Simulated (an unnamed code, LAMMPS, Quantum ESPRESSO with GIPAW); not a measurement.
# From 17O NMR to local structure in P4Si11O32

The model is an amorphous phosphorus-doped silica of 47 atoms, P4Si11O32, relaxed by DFT. Its 17O parameters were calculated by GIPAW (PBE, shifts against liquid water), field gradients by PAW.

Simulated spectrum: 17O fast MAS, 9.4 T (54.3 MHz), central transition to second order, lines broadened by 8 ppm; rigid lattice, with dipolar and J couplings and satellite transitions left out.

δ (ppm), intensity and a bar:
```
      157       0.00 
      141       0.00 
      125       0.00 
      110       0.02 
       94       0.12 ####
       79       0.15 ####
       63       0.19 ######
       48       0.34 ##########
       32       0.64 ###################
       16       0.88 ##########################
        1       0.97 #############################
       -4       1.00 ##############################
      -15       0.89 ###########################
      -30       0.77 #######################
      -46       0.70 #####################
      -62       0.71 #####################
      -77       0.67 ####################
      -93       0.65 ####################
     -108       0.61 ##################
     -124       0.41 ############
     -139       0.25 #######
     -155       0.18 ######
     -171       0.12 ####
     -186       0.08 ##
     -202       0.06 ##
     -217       0.04 #
     -233       0.03 #
     -249       0.02 #
     -264       0.01 
     -280       0.00 
     -295       0.00 
     -311       0.00 
     -327       0.00 
     -342       0.00 
     -358       0.00 
     -373       0.00 
     -388       0.00
```

Well-separated maxima, weaker and overlapping ones left out (ppm: height): -4: 1.00.

```
line  δ_iso (ppm)  |C_Q| (MHz)   η_Q
   1        117.6         4.62  0.17
   2        108.2         8.46  0.54
   3        107.1         5.09  0.12
   4        105.3         7.31  0.10
   5         85.6         7.90  0.14
   6         84.3         7.57  0.25
   7         84.0         8.20  0.15
   8         81.4         7.70  0.41
   9         80.7         7.77  0.26
  10         78.8         7.87  0.26
  11         77.6         7.99  0.25
  12         75.5         8.25  0.19
  13         73.8         8.48  0.04
  14         73.6         7.82  0.31
  15         70.0         8.93  0.17
  16         66.3         6.81  0.10
  17         55.1         7.75  0.39
  18         54.8         7.92  0.29
  19         54.6         5.44  0.39
  20         54.3         6.43  0.55
  21         51.4         5.93  0.18
  22         48.2         3.14  0.23
  23         44.5         6.36  0.14
  24         43.2         6.69  0.15
  25         42.9         7.10  0.14
  26         41.8         6.75  0.10
  27         40.4         6.94  0.13
  28         39.3         6.95  0.13
  29         38.4         6.46  0.35
  30         37.7         6.01  0.45
  31         34.2         6.65  0.12
  32         32.0         7.04  0.03
```

**Question.** What surrounds the O atoms behind each line?

In the model: non-bridging P-O: lines 1, 3; bridging P-O-P: line 2; bridging P-O-Si: lines 4, 5, 6, 7, 8, 9, 10, 11, 12, 13, 14, 15; bridging Si-O-Si: lines 16, 17, 18, 19, 20, 21, 23, 24, 25, 26, 27, 28, 29, 30, 31, 32; non-bridging Si-O: line 22. Some classes lie closer than the error of the calculation, or overlap, so these parameters alone don't settle every line.

```
atom       surroundings  mean bond (Å)  bridge angle (°)  δ_iso (ppm)
 O33   non-bridging P-O          1.468                 -        117.6
 O44     bridging P-O-P          1.608               125        108.2
 O47   non-bridging P-O          1.464                 -        107.1
 O23    bridging P-O-Si          1.697               155        105.3
 O16    bridging P-O-Si          1.647               146         85.6
 O43    bridging P-O-Si          1.623               129         84.3
 O28    bridging P-O-Si          1.624               141         84.0
 O25    bridging P-O-Si          1.610               135         81.4
 O46    bridging P-O-Si          1.610               144         80.7
 O19    bridging P-O-Si          1.626               134         78.8
 O39    bridging P-O-Si          1.602               143         77.6
 O41    bridging P-O-Si          1.615               146         75.5
 O22    bridging P-O-Si          1.626               155         73.8
 O27    bridging P-O-Si          1.607               141         73.6
 O35    bridging P-O-Si          1.616               162         70.0
 O40   bridging Si-O-Si          1.629               151         66.3
 O26   bridging Si-O-Si          1.645               179         55.1
 O21   bridging Si-O-Si          1.683               162         54.8
 O36   bridging Si-O-Si          1.627               134         54.6
 O45   bridging Si-O-Si          1.636               139         54.3
 O32   bridging Si-O-Si          1.635               143         51.4
 O37  non-bridging Si-O          1.538                 -         48.2
 O30   bridging Si-O-Si          1.615               155         44.5
 O42   bridging Si-O-Si          1.628               154         43.2
 O38   bridging Si-O-Si          1.628               171         42.9
 O31   bridging Si-O-Si          1.643               148         41.8
 O17   bridging Si-O-Si          1.637               148         40.4
 O18   bridging Si-O-Si          1.612               158         39.3
 O24   bridging Si-O-Si          1.615               150         38.4
 O34   bridging Si-O-Si          1.634               126         37.7
 O29   bridging Si-O-Si          1.608               162         34.2
 O20   bridging Si-O-Si          1.630               154         32.0
```

Non-bridging oxygens have smaller couplings than bridging ones (mean P_Q 4.3 against 7.4 MHz). The shares of structural units belong to this one small cell, cooled at 100 K/ps, and are not those of a real glass. In tests on four oxide crystals this set-up gave field gradients 4 to 9 % above those of a second PAW code at oxygen, and 6 % below at Al in corundum. The response used a single k-point, (¼, ¼, ¼). In tests on three oxide cells of about 25 atoms that left errors of 1 to 3.5 ppm on Si and Al, under 1 ppm on B, Li and H and 5 to 12 ppm on O (r.m.s., against a shifted 2×2×2 mesh); other nuclei were not tested. Spans missed by up to 10 ppm on Si and Al and by tens of ppm on O, so none are given for anions. The reference line of 17O has a scatter of 5.0 ppm. With no modifier, H or F in the cell, an oxygen on one silicon alone is a defect left by the quench.

Wall times in the study that this comes from, which may hold more runs than are used here (PBE, Si11P4O32, 47 atoms), on shared hosts:

| program | run | k-mesh | cutoff | hardware | wall time |
| --- | --- | --- | --- | --- | --- |
| unnamed code | SCF and fields at the nuclei | 2×2×2 | 420 eV | 4 threads of Arm Neoverse V1 | 36 s |

Each time is that of one step. Some steps read the files of earlier runs, which need not all be listed here.

[Logs are printed without paths, hosts, clocks, repeated set-up lines and the standing remarks that a program may print on its own settings, such as how far it seeks lower states.]

[Hosts, paths, dates, database ids (printed as entryN), source tags and the programs' standing remarks are cut or masked in the printed files.]

[Where a shifted k mesh is named, it is that of the shielding runs; field gradients and relaxations by the unnamed code can have run on the unshifted mesh.]

[This study's Quantum ESPRESSO runs used a patched development version (8.0dev).]
